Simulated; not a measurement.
# Changed inputs in constrained RPA: WS2 (1T sheet)

Wanted: the sensitivity and cost of U and J for WS2 (1T sheet).

Method: constrained RPA on PBE, plane waves, PAW.

This is a report of a sequence of runs, with most program output left out.

### 1. Starting point

The cell holds 3 atoms: 1 W and 2 S. Its edges and angles: a = 3.205 Å, b = 3.205 Å, c = 29.617 Å, α = 90.0°, β = 90.0°, γ = 120.0°. Vacuum lies along c.

As a file:

```cif
data_structure
_symmetry_space_group_name_H-M 'P 1'
_symmetry_Int_Tables_number 1
_cell_length_a 3.2051
_cell_length_b 3.2051
_cell_length_c 29.6172
_cell_angle_alpha 90.000
_cell_angle_beta 90.000
_cell_angle_gamma 120.000
_cell_volume 263.49
loop_
_atom_site_label
_atom_site_type_symbol
_atom_site_fract_x
_atom_site_fract_y
_atom_site_fract_z
_atom_site_occupancy
W1 W 0.00000 0.00000 0.31922 1
S2 S 0.33333 0.66667 0.37257 1
S3 S 0.66667 0.33333 0.26587 1
```

The structure was relaxed with PBE. The structure was generated from a model, not taken from a measurement. The runs that relaxed it are not among those shown. The program's search for lower electronic states was switched off, so nothing shows that the state found is the lowest. Spin-orbit coupling is left out unless a step names it. The default PAW set here is soft_2. Its files were made with PBE. The Coulomb interaction is cut off across the vacuum.

### 2. Base: W t2g + anion p, bands v7 to c2, 6×6×1 mesh, medium accuracy

Constrained RPA screens the interaction with every transition except those inside the target bands, which a later many-body model would treat itself.

input.yaml

```yaml
crystal:
  lattice:
    - [0.0, 2.26637221, 2.26637221]
    - [2.26637221, -2.26637221, 0.0]
    - [17.09949059, 17.09949059, -17.09949059]
  atoms:
    - { symbol: W, position: [0.0, 0.0, 0.3192165679] }
    - { symbol: S, position: [0.3333333333, 0.6666666667, 0.3725653752] }
    - { symbol: S, position: [0.6666666667, 0.3333333333, 0.2658677606] }
  periodic: [true, true, false]
kpoints:
  mp_grid: { grid: [12, 12, 1] }
hamiltonian:
  xc: pbe
scf:
  occupations: { method: gaussian, width: 0.08 }
  n_extra_bands: 19
  max_iter: 150
  lower_state_search: "off"
output:
  crpa:
    kmesh: [6, 6, 1]
    target_bands: [v7, c2]
    projections:
      - { species: W, l: d, shell: 5, orbitals: [dxz, dyz, dxy] }
      - { species: S, l: p, shell: 3 }
  local_orbitals:
    kmesh: [12, 12, 1]
    orbitals:
      - { species: W, l: d, shell: 5, orbitals: [dxz, dyz, dxy] }
      - { species: S, l: p, shell: 3 }
    window: { bands: [v7, c2] }
    seedname: lo
```

The run is started by

```bash
$ dft run input.yaml --threads 4 --pin off --max-ram 14745MiB --backend cpu --events-out ev --progress --plain --runs-dir out
```

Wall time 3.9 min (4 threads of Arm Neoverse V1, shared host); peak memory 1.6 GiB; 15 min of CPU time.

This step gave:

```yaml
u: 4.430 eV
u_prime_inter_orbital: 3.647 eV
j: 0.3637 eV
bare_v: 12.37 eV
bare_j: 0.4973 eV
stated_bound_on_u: 0.007783 eV
u_over_bare_v: 0.3580
electrons_in_the_window: 14.00
head_of_the_constrained_inverse_dielectric_matrix: 0.6750
least_eigenvalue_of_the_projection_s_overlap: 0.3896
target_functions: 9
bands_in_the_sums: 30
r_m_s_miss_of_the_model_bands: 0.002181 eV
width_of_the_target_bands: 9.839 eV
weight_of_the_projected_orbitals_in_the_window: 0.9382
```

On the W t2g shell, screening brings the on-site interaction from 12.4 eV down to U = 4.43 eV.

### 3. Changed: 9×9×1 mesh

Edit input.yaml of step 2 so:

```diff
@@ -21,3 +21,3 @@
   crpa:
-    kmesh: [6, 6, 1]
+    kmesh: [9, 9, 1]
     target_bands: [v7, c2]
@@ -26,8 +26 @@
       - { species: S, l: p, shell: 3 }
-  local_orbitals:
-    kmesh: [12, 12, 1]
-    orbitals:
-      - { species: W, l: d, shell: 5, orbitals: [dxz, dyz, dxy] }
-      - { species: S, l: p, shell: 3 }
-    window: { bands: [v7, c2] }
-    seedname: lo
```

Run time: 14 min. Hardware: 4 threads; peak memory 1.8 GiB.

This step gave:

- U: 4.430 eV
- U prime (inter-orbital): 3.650 eV
- J: 0.3623 eV
- bare V: 12.33 eV
- bare J: 0.4954 eV
- stated bound on U: 0.007405 eV
- U over bare V: 0.3594
- electrons in the window: 14.00
- head of the constrained inverse dielectric matrix: 0.6997
- least eigenvalue of the projection's overlap: 0.3896
- target functions: 9
- bands in the sums: 30
- width of the target bands: 9.839 eV
- weight of the projected orbitals in the window: 0.9382

On the W t2g shell, screening brings the on-site interaction from 12.3 eV down to U = 4.43 eV.

### 4. Changed: 3×3×1 mesh

Edit input.yaml of step 3 so:

```diff
@@ -21,3 +21,3 @@
   crpa:
-    kmesh: [9, 9, 1]
+    kmesh: [3, 3, 1]
     target_bands: [v7, c2]
```

Elapsed: 39 s, on 4 threads; peak memory 1.6 GiB.

Numbers from this step:

- U: 4.537 eV
- U prime (inter-orbital): 3.773 eV
- J: 0.3516 eV
- bare V: 12.27 eV
- bare J: 0.4833 eV
- stated bound on U: 0.01031 eV
- U over bare V: 0.3698
- electrons in the window: 14.00
- head of the constrained inverse dielectric matrix: 0.6865
- least eigenvalue of the projection's overlap: 0.3896
- target functions: 9
- bands in the sums: 30
- width of the target bands: 9.839 eV
- weight of the projected orbitals in the window: 0.9382

On the W t2g shell, screening brings the on-site interaction from 12.3 eV down to U = 4.54 eV.

### 5. Changed: sums over states on smooth products

Edit input.yaml of step 4 so:

```diff
@@ -21,3 +21,3 @@
   crpa:
-    kmesh: [3, 3, 1]
+    kmesh: [6, 6, 1]
     target_bands: [v7, c2]
@@ -26 +26,5 @@
       - { species: S, l: p, shell: 3 }
+    accuracy: sum_over_states
+    pair_densities: pseudo
+    n_empty_bands: 26
+    ecut_chi: 136
```

It took 19 s on 4 threads; peak memory 0.72 GiB; 72 s of CPU time.

This variant gives U = 4.71 eV against 4.43 eV. It is a finite sum over empty states with no bound on its error and stays out of the table below.

### 6. Changed: sums over states

Edit input.yaml of step 5 so:

```diff
@@ -27,4 +27,3 @@
     accuracy: sum_over_states
-    pair_densities: pseudo
     n_empty_bands: 26
-    ecut_chi: 136
+    ecut_chi: 70
```

Elapsed: 32 s, on 4 threads; peak memory 0.82 GiB.

This variant gives U = 4.56 eV against 4.43 eV. It is a finite sum over empty states with no bound on its error and stays out of the table below.

### 7. Changed: a hybrid parent, which the program doesn't serve

This step: constrained RPA on HSE06, plane waves, PAW.

Edit input.yaml of step 6 so:

```diff
@@ -13,3 +13,3 @@
 hamiltonian:
-  xc: pbe
+  xc: hse06
 scf:
@@ -26,4 +26 @@
       - { species: S, l: p, shell: 3 }
-    accuracy: sum_over_states
-    n_empty_bands: 26
-    ecut_chi: 70
```

Elapsed: 0.03 s, on 4 threads; peak memory 0.033 GiB.

The input was rejected at the start.

The program's message: “Error: output.crpa with hamiltonian.xc: <hybrid> — the cRPA pass is not lent the exchange term, and with exact exchange the velocity is complete only between two filled bands or a filled and an empty …”

The fault put into this input: a hybrid parent, which the program doesn't serve.

### 8. Changed: r2SCAN

This step: constrained RPA on r2SCAN, plane waves, PAW.

Edit input.yaml of step 7 so:

```diff
@@ -13,3 +13,3 @@
 hamiltonian:
-  xc: hse06
+  xc: r2scan
 scf:
```

It took 6.8 min on 4 threads; peak memory 2.3 GiB.

This step gave:

```
U                                                 : 4.645 eV
U prime (inter-orbital)                           : 3.845 eV
J                                                 : 0.3714 eV
bare V                                            : 12.51 eV
bare J                                            : 0.5020 eV
stated bound on U                                 : 0.008328 eV
U over bare V                                     : 0.3713
electrons in the window                           : 14.00
head of the constrained inverse dielectric matrix : 0.6905
least eigenvalue of the projection's overlap      : 0.3936
target functions                                  : 9
bands in the sums                                 : 30
width of the target bands                         : 10.28 eV
weight of the projected orbitals in the window    : 0.9394
```

On the W t2g shell, screening brings the on-site interaction from 12.5 eV down to U = 4.64 eV.

### 9. Changed: LDA

This step: constrained RPA on LDA, plane waves, PAW.

Edit input.yaml of step 8 so:

```diff
@@ -13,3 +13,3 @@
 hamiltonian:
-  xc: r2scan
+  xc: lda
 scf:
```

Elapsed: 4.2 min, on 4 threads; peak memory 1.6 GiB.

This step gave:

| Property | Result |
| --- | --- |
| U | 4.385 eV |
| U prime (inter-orbital) | 3.602 eV |
| J | 0.3639 eV |
| bare V | 12.37 eV |
| bare J | 0.4982 eV |
| stated bound on U | 0.007823 eV |
| U over bare V | 0.3544 |
| electrons in the window | 14.00 |
| head of the constrained inverse dielectric matrix | 0.6696 |
| least eigenvalue of the projection's overlap | 0.3839 |
| target functions | 9 |
| bands in the sums | 30 |
| width of the target bands | 9.786 eV |
| weight of the projected orbitals in the window | 0.9377 |

On the W t2g shell, screening brings the on-site interaction from 12.4 eV down to U = 4.38 eV.

### 10. Side by side

Times are wall times on 4 threads of Arm Neoverse V1, shared host, good to a factor of about two.

| run | bare V (eV) | U (eV) | J (eV) | bound on U (eV) | width (eV) | time |
| --- | --- | --- | --- | --- | --- | --- |
| target window | 12.37 | 4.430 | 0.364 | 0.0078 | 9.84 | 3.9 min |
| 9×9×1 mesh | 12.33 | 4.430 | 0.362 | 0.0074 | 9.84 | 14 min |
| 3×3×1 mesh | 12.27 | 4.537 | 0.352 | 0.0103 | 9.84 | 39 s |
| r2SCAN | 12.51 | 4.645 | 0.371 | 0.0083 | 10.28 | 6.8 min |
| LDA | 12.37 | 4.385 | 0.364 | 0.0078 | 9.79 | 4.2 min |

### 11. Summary of results

```json
{
 "target window": "U 4.43 eV, J 0.36 eV",
 "9×9×1 mesh": "U 4.43 eV, J 0.36 eV",
 "3×3×1 mesh": "U 4.54 eV, J 0.35 eV",
 "r2SCAN": "U 4.64 eV, J 0.37 eV",
 "LDA": "U 4.38 eV, J 0.36 eV"
}
```

In words: 9×9×1 mesh moves U by −0.0002 eV (within the solver's bounds, for the mean over orbitals) at 3.6 times the time. 3×3×1 mesh moves U by +0.11 eV at 0.17 times the time. r2SCAN moves U by +0.21 eV. LDA moves U by −0.05 eV. The printed bound covers the solver alone, not the mesh. The parent state is non-magnetic and the interaction static (zero frequency); U depends on the window and the orbitals, so it belongs to this model alone. Spin-orbit coupling, which is strong for atoms this heavy, is left out. A window that holds the anion p bands defines a model with explicit ligands; its U belongs to that model and is not the U of DFT+U.

[Paths, hosts, dates, memory and timing lines, banners, echoed tables and standing remarks are left out of the program output.]

[Logs are printed without paths, hosts, clocks, repeated set-up lines and the standing remarks that a program may print on its own settings, such as how far it seeks lower states.]

[Runs of the session that timed out or met a known fault of the program may be left out.]

[Hosts, paths, dates, database ids (printed as entryN), source tags and the programs' standing remarks are cut or masked in the printed files.]
